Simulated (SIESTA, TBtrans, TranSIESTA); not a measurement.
# Au chain with one bond drawn out by 0.3 Å: electron transport, first of a series, part 3 of 3

How does the conductance change along a series of junctions, the first being Au chain with one bond drawn out by 0.3 Å? The current runs along the third cell vector; the first and last atoms are layers of the leads.

SIESTA 5.4.2, TranSIESTA 5.4.2 and TBtrans 5.4.2; PBE, numerical atomic orbitals (DZP), PseudoDojo norm-conserving files converted to PSML; Green functions with half-infinite leads (the session's first sound run).

So far, conductance (G₀): step 4 (T(E) at 0 V, case stretch 0.3 Å) 1.51; step 6 (another cell, case stretch 0.7 Å) 0.957; step 8 (another cell, case stretch 1.2 Å) 0.461. Also open channels of the lead: 1.000 in steps 4, 6 and 8.

## Step 10: T(E) at 0 V, case stretch 1.8 Å

This step: PBE, numerical atomic orbitals (DZP), PseudoDojo norm-conserving files converted to PSML; open system by non-equilibrium Green functions (TBtrans 5.4.2).

The input, TBT.fdf:

```
TS.Voltage 0 eV
%block TBT.k
  1 0 0 0.0
  0 1 0 0.0
  0 0 1 0.0
%endblock TBT.k
%block TBT.Contour.line
  from -2.0125 eV to 2.0125 eV
  delta 0.025 eV
  method mid-rule
%endblock TBT.Contour.line
TBT.T.Bulk true
TBT.DOS.Gf true
TBT.T.Eig 3
TBT.Elecs.Eta 0.0001 eV
TBT.DOS.A true
TBT.Current.Orb true
%include DEV.fdf
```

Started as:

```bash
> OMP_NUM_THREADS=1 mpirun -n 2 tbtrans TBT.fdf > s3.tbt0.out
```

The log of the run:

```text
[set-up: chosen lines alone; mixer, timer, moment and ruler lines and repeats of a warning are left out throughout]
                           *  WELCOME TO TBtrans  *
reinit: Reading from file TBT.fdf
reinit: System Label: DEV
tbt: Number of transport k-points = 1
tbt: Electronic temperature (reference)             =  300.0000 K
tbt: No applied bias
tbt:           >> Electrodes <<
tbt: >> Left
tbt:   Chemical shift                               =    0.000000 eV
tbt:   Electronic temperature                       =  300.000000 K
[...]
tbt:   Chemical shift                               =    0.000000 eV
tbt:   Electronic temperature                       =  300.000000 K
tbt:   Electrode self-energy imaginary Eta          =  0.1000E-03 eV
ts:              >> TBtrans contour <<
 Left principal cell is perfect!
 Right principal cell is perfect!
Region (4): [A]-device
  [ 4 -- 7 ]
  [ 1 -- 3 ]
  [ 4 -- 5 ]
  [ 8 -- 10 ]
  [ 6 -- 7 ]
Region (4): [TRI] device region
tbt: [memory] sum of electrode and sparse: 587.562 kB
tbt: Estimated file size of DEV.TBT.nc: 2.166 MB
[...]
Currents (ensure entire Fermi function window):
Left -> Right, V [V] / I [A]:  0.00000     V /  0.00000     A
Left -> Right, V [V] / P [W]:  0.00000     V /  0.00000     W
```

Run time: 2.5 s. Hardware: 2 MPI ranks of Arm Neoverse V1, shared host; peak memory 0.2 GiB.

One spin. The transmission by energy, zero at the Fermi level:

```csv
energy (eV),transmission
-2.000,0.0172
-1.900,0.0177
-1.800,0.0179
-1.700,0.0179
-1.600,0.0176
-1.500,0.0171
-1.400,0.0163
-1.300,0.0151
-1.200,0.0136
-1.100,0.0117
-1.000,0.0139
-0.900,0.0225
-0.800,0.0350
-0.700,0.0566
-0.600,0.0915
-0.500,0.136
-0.400,0.176
-0.300,0.208
-0.200,0.244
-0.125,0.820
-0.100,0.200
0.000,0.166
0.100,0.161
0.200,0.160
0.300,0.159
0.400,0.159
0.500,0.160
0.600,0.160
0.700,0.161
0.800,0.163
0.900,0.165
1.000,0.167
1.100,0.169
1.200,0.172
1.300,0.175
1.400,0.178
1.500,0.182
1.600,0.186
1.700,0.190
1.800,0.195
1.900,0.200
2.000,0.206
```

The conductance is 0.174 G0, 0.12 times that of the case stretch 0.3 Å. The thermopower is positive, since T(E) falls through the Fermi level.

## Step 11: The junction at zero bias, case stretch 2.5 Å

This step: PBE, numerical atomic orbitals (DZP), PseudoDojo norm-conserving files converted to PSML; open system by non-equilibrium Green functions (TranSIESTA 5.4.2).

Changed here: stretch 2.5 Å.

The input, DEV.fdf:

```
SystemLabel DEV
NumberOfAtoms 10
NumberOfSpecies 1
%block ChemicalSpeciesLabel
  1 79 Au
%endblock ChemicalSpeciesLabel
LatticeConstant 1.0 Ang
%block LatticeVectors
  9.000000 0.000000 0.000000
  0.000000 9.000000 0.000000
  0.000000 0.000000 28.500000
%endblock LatticeVectors
AtomicCoordinatesFormat Ang
%block AtomicCoordinatesAndAtomicSpecies
  4.500000 4.500000 1.300000 1
  4.500000 4.500000 3.900000 1
  4.500000 4.500000 6.500000 1
  4.500000 4.500000 9.100000 1
  4.500000 4.500000 11.700000 1
  4.500000 4.500000 16.800000 1
  4.500000 4.500000 19.400000 1
  4.500000 4.500000 22.000000 1
  4.500000 4.500000 24.600000 1
  4.500000 4.500000 27.200000 1
%endblock AtomicCoordinatesAndAtomicSpecies
XC.Functional GGA
XC.Authors PBE
PAO.BasisSize DZP
PAO.EnergyShift 0.01 Ry
PAO.SplitNorm 0.15
Mesh.Cutoff 300 Ry
ElectronicTemperature 300 K
Spin non-polarized
MaxSCFIterations 200
SCF.MustConverge true
SCF.DM.Tolerance 0.002
SCF.H.Tolerance 0.03 eV
TS.SCF.DM.Tolerance 0.0001
TS.SCF.H.Tolerance 2.205e-04 Ry
SCF.Mixer.Method Pulay
SCF.Mixer.Weight 0.1
SCF.Mixer.History 10
WriteMullikenPop 1
%block kgrid.MonkhorstPack
  1 0 0 0.0
  0 1 0 0.0
  0 0 6 0.0
%endblock kgrid.MonkhorstPack
%block TS.Elecs
  Left
  Right
%endblock TS.Elecs
%block TS.Elec.Left
  HS ELEC.TSHS
  DM-init bulk
  chemical-potential Left
  semi-inf-direction -A3
  electrode-position 1
  bulk true
  Eta 0.0001 eV
  Out-of-core true
  tbt.Out-of-core false
%endblock TS.Elec.Left
%block TS.Elec.Right
  HS ELEC.TSHS
  DM-init bulk
  chemical-potential Right
  semi-inf-direction +A3
  electrode-position end -1
  bulk true
  Eta 0.0001 eV
  Out-of-core true
  tbt.Out-of-core false
%endblock TS.Elec.Right
%block TS.ChemPots
  Left
  Right
%endblock TS.ChemPots
%block TS.ChemPot.Left
  mu V/2
  contour.eq
    begin
      C-Left
      T-Left
    end
%endblock TS.ChemPot.Left
%block TS.Contour.C-Left
  part circle
  from -130.0 eV + V/2 to -10 kT + V/2
  points 40
  method g-legendre
%endblock TS.Contour.C-Left
%block TS.Contour.T-Left
  part tail
  from prev to inf
  points 10
  method g-fermi
%endblock TS.Contour.T-Left
%block TS.ChemPot.Right
  mu -V/2
  contour.eq
    begin
      C-Right
      T-Right
    end
%endblock TS.ChemPot.Right
%block TS.Contour.C-Right
  part circle
  from -130.0 eV - V/2 to -10 kT - V/2
  points 40
  method g-legendre
%endblock TS.Contour.C-Right
%block TS.Contour.T-Right
  part tail
  from prev to inf
  points 10
  method g-fermi
%endblock TS.Contour.T-Right
TS.Elecs.Neglect.Principal true
TS.Contours.Eq.Pole 2.5 eV
%block TS.Contours.nEq
  neq
%endblock TS.Contours.nEq
%block TS.Contour.nEq.neq
  part line
  from -|V|/2 - 5 kT to |V|/2 + 5 kT
  delta 0.02 eV
  method mid-rule
%endblock TS.Contour.nEq.neq
SaveElectrostaticPotential true
DM.UseSaveDM true
SolutionMethod transiesta
TS.Voltage 0 eV
TS.SCF.dQ.Converge false
TS.Contours.nEq.Eta 0.005 eV
```

Started as:

```bash
> OMP_NUM_THREADS=1 mpirun -n 2 siesta DEV.fdf > s4.scf0.out
```

The log of the run:

```text
[...]
initatomlists: Number of atoms, orbitals, and projectors:     10   190   250
siesta: k-grid: Number of k-points = 4
ts: Voltage                                         =    0.0000 Volts
Attempting to read DM, EDM from TSDE file... Failed...
Attempting to read DM from file... Failed...
InitMesh: MESH = 96 x 96 x 300 = 2764800
[...]
iscf     Eharris(eV)        E_KS(eV)     FreeEng(eV)     dDmax    Ef(eV) dHmax(eV)
[...]
ts-scf:   10   -47680.323833   -47680.202687   -47680.202687  0.008285 -5.240182  0.071121
[...]
ts-q:    75.599    56.557     0.411    56.557     0.411 -0.229E-01
ts-scf:   13   -47680.156243   -47680.155672   -47680.155672  0.000052 -5.240182  0.002565
[...]
SCF Convergence by DM+H criterion
max |DM_out - DM_in|         :     0.0000523832
max |H_out - H_in|      (eV) :     0.0025648175
     Q(TS) - Q(dev)          :    -0.0228938638
SCF cycle converged after 13 iterations
Total charge                  [Q]  :    189.97711
Excess charge                [dQ]  : -2.28939E-02
siesta:         Total =  -40287.637492
siesta:         Fermi =      -5.240182
dhscf: Vacuum level (max, mean) =    0.104839   -0.015014 eV
Job completed
```

Elapsed: 37 s, on 2 MPI ranks; peak memory 0.67 GiB.

The open region is not held to a fixed charge; it ends 0.023 electron under neutrality, which is small.

## Step 12: Transmission at zero bias, case stretch 2.5 Å

This step: PBE, numerical atomic orbitals (DZP), PseudoDojo norm-conserving files converted to PSML; open system by non-equilibrium Green functions (TBtrans 5.4.2).

TBT.fdf is that of step 10.

Started as:

```bash
> OMP_NUM_THREADS=1 mpirun -n 2 tbtrans TBT.fdf > s4.tbt0.out
```

The log of the run:

```text
[set-up: chosen lines alone; mixer, timer, moment and ruler lines and repeats of a warning are left out throughout]
                           *  WELCOME TO TBtrans  *
reinit: Reading from file TBT.fdf
reinit: System Label: DEV
tbt: Number of transport k-points = 1
tbt: Electronic temperature (reference)             =  300.0000 K
tbt: No applied bias
tbt:           >> Electrodes <<
tbt: >> Left
tbt:   Chemical shift                               =    0.000000 eV
tbt:   Electronic temperature                       =  300.000000 K
[...]
tbt:   Chemical shift                               =    0.000000 eV
tbt:   Electronic temperature                       =  300.000000 K
tbt:   Electrode self-energy imaginary Eta          =  0.1000E-03 eV
ts:              >> TBtrans contour <<
 Left principal cell is perfect!
 Right principal cell is perfect!
Region (4): [A]-device
  [ 4 -- 7 ]
  [ 1 -- 3 ]
  [ 4 -- 5 ]
  [ 8 -- 10 ]
  [ 6 -- 7 ]
Region (4): [TRI] device region
tbt: [memory] sum of electrode and sparse: 576.594 kB
tbt: Estimated file size of DEV.TBT.nc: 2.032 MB
[...]
Currents (ensure entire Fermi function window):
Left -> Right, V [V] / I [A]:  0.00000     V /  0.00000     A
Left -> Right, V [V] / P [W]:  0.00000     V /  0.00000     W
```

Elapsed: 2.5 s, on 2 MPI ranks; peak memory 0.2 GiB.

One spin. Transmission against energy, zero at the Fermi level:

```csv
energy (eV),transmission
-2.000,5.5e-4
-1.900,5.7e-4
-1.800,5.7e-4
-1.700,5.6e-4
-1.600,5.4e-4
-1.500,5.1e-4
-1.400,4.6e-4
-1.300,4.0e-4
-1.200,3.3e-4
-1.100,2.4e-4
-1.000,5.5e-4
-0.900,0.00188
-0.800,0.00497
-0.700,0.0117
-0.600,0.0221
-0.500,0.0325
-0.400,0.0384
-0.300,0.0397
-0.200,0.0390
-0.125,0.0934
-0.100,0.0403
0.000,0.0325
0.100,0.0294
0.200,0.0273
0.300,0.0258
0.400,0.0247
0.500,0.0239
0.600,0.0233
0.700,0.0229
0.800,0.0227
0.900,0.0226
1.000,0.0226
1.100,0.0227
1.200,0.0229
1.300,0.0232
1.400,0.0235
1.500,0.0240
1.600,0.0245
1.700,0.0252
1.800,0.0259
1.900,0.0267
2.000,0.0276
```

The conductance is 0.0333 G0, 0.022 times that of the case stretch 0.3 Å. The thermopower is positive, since T(E) falls through the Fermi level.

## Step 13: Self-consistent junction, 0 V, box 9 × 9 × 29.2 Å, case stretch 3.2 Å

This step: PBE, numerical atomic orbitals (DZP), PseudoDojo norm-conserving files converted to PSML; open system by non-equilibrium Green functions (TranSIESTA 5.4.2).

Changed here: stretch 3.2 Å.

Changes to DEV.fdf since step 11:

```diff
@@ -10,3 +10,3 @@
   0.000000 9.000000 0.000000
-  0.000000 0.000000 28.500000
+  0.000000 0.000000 29.200000
 %endblock LatticeVectors
@@ -19,7 +19,7 @@
   4.500000 4.500000 11.700000 1
-  4.500000 4.500000 16.800000 1
-  4.500000 4.500000 19.400000 1
-  4.500000 4.500000 22.000000 1
-  4.500000 4.500000 24.600000 1
-  4.500000 4.500000 27.200000 1
+  4.500000 4.500000 17.500000 1
+  4.500000 4.500000 20.100000 1
+  4.500000 4.500000 22.700000 1
+  4.500000 4.500000 25.300000 1
+  4.500000 4.500000 27.900000 1
 %endblock AtomicCoordinatesAndAtomicSpecies
```

Started as:

```bash
> OMP_NUM_THREADS=1 mpirun -n 2 siesta DEV.fdf > s5.scf0.out
```

The log of the run:

```text
[...]
initatomlists: Number of atoms, orbitals, and projectors:     10   190   250
siesta: k-grid: Number of k-points = 4
ts: Voltage                                         =    0.0000 Volts
Attempting to read DM, EDM from TSDE file... Failed...
Attempting to read DM from file... Failed...
InitMesh: MESH = 96 x 96 x 320 = 2949120
[...]
iscf     Eharris(eV)        E_KS(eV)     FreeEng(eV)     dDmax    Ef(eV) dHmax(eV)
[...]
ts-scf:   10   -47680.332143   -47680.192569   -47680.192569  0.009035 -5.234907  0.061570
[...]
ts-q:    75.599    56.557     0.410    56.557     0.410 -0.241E-01
ts-scf:   13   -47680.151303   -47680.150950   -47680.150950  0.000012 -5.234907  0.002522
[...]
SCF Convergence by DM+H criterion
max |DM_out - DM_in|         :     0.0000123633
max |H_out - H_in|      (eV) :     0.0025218544
     Q(TS) - Q(dev)          :    -0.0240873275
SCF cycle converged after 13 iterations
Total charge                  [Q]  :    189.97591
Excess charge                [dQ]  : -2.40873E-02
siesta:         Total =  -40287.632771
siesta:         Fermi =      -5.234907
dhscf: Vacuum level (max, mean) =    0.104842   -0.036988 eV
Job completed
```

Run time: 42 s. Hardware: 2 MPI ranks; peak memory 0.69 GiB.

The open region is not held to a fixed charge; it ends 0.024 electron under neutrality, which is small.

## Step 14: T(E) at 0 V, box 9 × 9 × 29.2 Å, case stretch 3.2 Å

This step: PBE, numerical atomic orbitals (DZP), PseudoDojo norm-conserving files converted to PSML; open system by non-equilibrium Green functions (TBtrans 5.4.2).

TBT.fdf is that of step 12.

Started as:

```bash
> OMP_NUM_THREADS=1 mpirun -n 2 tbtrans TBT.fdf > s5.tbt0.out
```

The log of the run:

```text
[set-up: chosen lines alone; mixer, timer, moment and ruler lines and repeats of a warning are left out throughout]
                           *  WELCOME TO TBtrans  *
reinit: Reading from file TBT.fdf
reinit: System Label: DEV
tbt: Number of transport k-points = 1
tbt: Electronic temperature (reference)             =  300.0000 K
tbt: No applied bias
tbt:           >> Electrodes <<
tbt: >> Left
tbt:   Chemical shift                               =    0.000000 eV
tbt:   Electronic temperature                       =  300.000000 K
[...]
tbt:   Chemical shift                               =    0.000000 eV
tbt:   Electronic temperature                       =  300.000000 K
tbt:   Electrode self-energy imaginary Eta          =  0.1000E-03 eV
ts:              >> TBtrans contour <<
 Left principal cell is perfect!
 Right principal cell is perfect!
Region (4): [A]-device
  [ 4 -- 7 ]
  [ 1 -- 3 ]
  [ 4 -- 5 ]
  [ 8 -- 10 ]
  [ 6 -- 7 ]
Region (4): [TRI] device region
tbt: [memory] sum of electrode and sparse: 571.719 kB
tbt: Estimated file size of DEV.TBT.nc: 1.973 MB
[...]
Currents (ensure entire Fermi function window):
Left -> Right, V [V] / I [A]:  0.00000     V /  0.00000     A
Left -> Right, V [V] / P [W]:  0.00000     V /  0.00000     W
```

Wall time 2.5 s (2 MPI ranks); peak memory 0.21 GiB.

One spin. Table of transmission by energy, zero at the Fermi level:

```csv
energy (eV),transmission
-2.000,3.1e-6
-1.800,3.3e-6
-1.600,3.0e-6
-1.400,2.4e-6
-1.200,1.5e-6
-1.000,8.3e-6
-0.800,1.7e-4
-0.600,6.7e-4
-0.400,0.00100
-0.375,0.00101
-0.200,8.9e-4
0.000,7.3e-4
0.200,5.9e-4
0.400,5.2e-4
0.600,4.8e-4
0.800,4.6e-4
1.000,4.6e-4
1.200,4.6e-4
1.400,4.8e-4
1.600,5.1e-4
1.800,5.4e-4
2.000,5.8e-4
```

The conductance is 7.4e-4 G0, 4.9e-4 times that of the case stretch 0.3 Å. The thermopower is positive, since T(E) falls through the Fermi level.

## Step 15: The series together

The runs compared:

```csv
case,conductance (G₀),thermopower (μV/K)
stretch 0.3 Å,1.507,60.77
stretch 0.7 Å,0.9571,38.67
stretch 1.2 Å,0.4606,16.85
stretch 1.8 Å,0.1743,17.22
stretch 2.5 Å,0.03327,14.28
stretch 3.2 Å,7.37e-4,10.48
```

The runs together. The transmission by energy, zero at the Fermi level:

```csv
energy (eV),stretch 0.3 Å,stretch 0.7 Å,stretch 1.2 Å,stretch 1.8 Å,stretch 2.5 Å,stretch 3.2 Å
-2.000,1.76,0.547,0.138,0.0172,5.5e-4,3.1e-6
-1.800,1.99,0.641,0.148,0.0179,5.7e-4,3.3e-6
-1.600,2.12,0.721,0.156,0.0176,5.4e-4,3.0e-6
-1.400,2.19,0.762,0.157,0.0163,4.6e-4,2.4e-6
-1.200,2.22,0.772,0.150,0.0136,3.3e-4,1.5e-6
-1.000,2.56,0.780,0.141,0.0139,5.5e-4,8.3e-6
-0.875,3.62,1.13,0.178,0.0251,0.00241,7.4e-5
-0.800,3.41,0.955,0.183,0.0350,0.00497,1.7e-4
-0.600,3.02,1.15,0.328,0.0915,0.0221,6.7e-4
-0.400,3.19,1.41,0.525,0.176,0.0384,0.00100
-0.200,3.38,1.69,0.713,0.244,0.0390,8.9e-4
-0.150,3.42,1.81,0.840,0.303,0.0397,8.4e-4
-0.125,2.82,1.65,0.925,0.820,0.0934,8.8e-4
0.000,0.947,0.743,0.420,0.166,0.0325,7.3e-4
0.200,0.956,0.766,0.434,0.160,0.0273,5.9e-4
0.400,0.962,0.781,0.447,0.159,0.0247,5.2e-4
0.600,0.965,0.791,0.459,0.160,0.0233,4.8e-4
0.800,0.967,0.800,0.470,0.163,0.0227,4.6e-4
1.000,0.969,0.807,0.482,0.167,0.0226,4.6e-4
1.200,0.970,0.815,0.494,0.172,0.0229,4.6e-4
1.400,0.972,0.823,0.507,0.178,0.0235,4.8e-4
1.600,0.973,0.832,0.522,0.186,0.0245,5.1e-4
1.800,0.975,0.841,0.538,0.195,0.0259,5.4e-4
2.000,0.977,0.851,0.556,0.206,0.0276,5.8e-4
```

## Step 16: The series

This step: conductance over a series of junctions (SIESTA post-processed).

The members are gathered to read the trend.

Conductance against stretch:

```csv
stretch (Å),"conductance (G0 = 2e²/h, a cell)"
0.30,1.51
0.70,0.957
1.20,0.461
1.80,0.174
2.50,0.0333
3.20,7.4e-4
```

Table of thermopower by stretch:

```csv
stretch (Å),thermopower (μV/K)
0.30,60.8
0.70,38.7
1.20,16.8
1.80,17.2
2.50,14.3
3.20,10.5
```

## Step 17: Outcome

* conductance, stretch 0.3 Å: 1.51 G₀
* conductance, stretch 3.2 Å: 7.4e-4 G₀

What this shows: The conductance goes from 1.51 to 7.4e-4 G0 as the stretch goes from 0.3 to 3.2 Å, falling at every step. In the case stretch 0.3 Å the junction passes 85 % of what the lead's channels allow (their thermal mean is 1.78). A band edge or a sharp feature lies within a few thermal energies of the Fermi level, so the conductance differs from T(E_F), and it and the thermopower move with small shifts of the levels. The geometry stands as built, unrelaxed; at zero bias the first case bears forces up to 0.95 eV/Å on atoms away from the electrode layers. The gap nears the reach of the confined orbitals, which cut the vacuum tails short, so tunnelling comes out too weak there. A band edge of the lead lies within 0.04 eV of the Fermi level in the cases stretch 0.3 Å, stretch 0.7 Å, stretch 1.2 Å, stretch 1.8 Å and stretch 2.5 Å, so small shifts move those values. The leads are evenly spaced chains of single atoms, an idealisation: real ones can dimerise or buckle, and some carry moments. Spin-orbit coupling is left out. Of the session's 19 records, 5 are not shown: repeated electrode runs and relaxations, cycles of the same form as earlier ones, some side tests of settings, or summaries that rest on unsound runs.

[Logs are printed without paths, hosts, clocks, repeated set-up lines and the standing remarks that a program may print on its own settings, such as how far it seeks lower states.]

[Hosts, paths, dates, database ids (printed as entryN), source tags and the programs' standing remarks are cut or masked in the printed files.]

[The hand estimate by Mott's formula is printed only where it lies within 25 % of the full integral.]
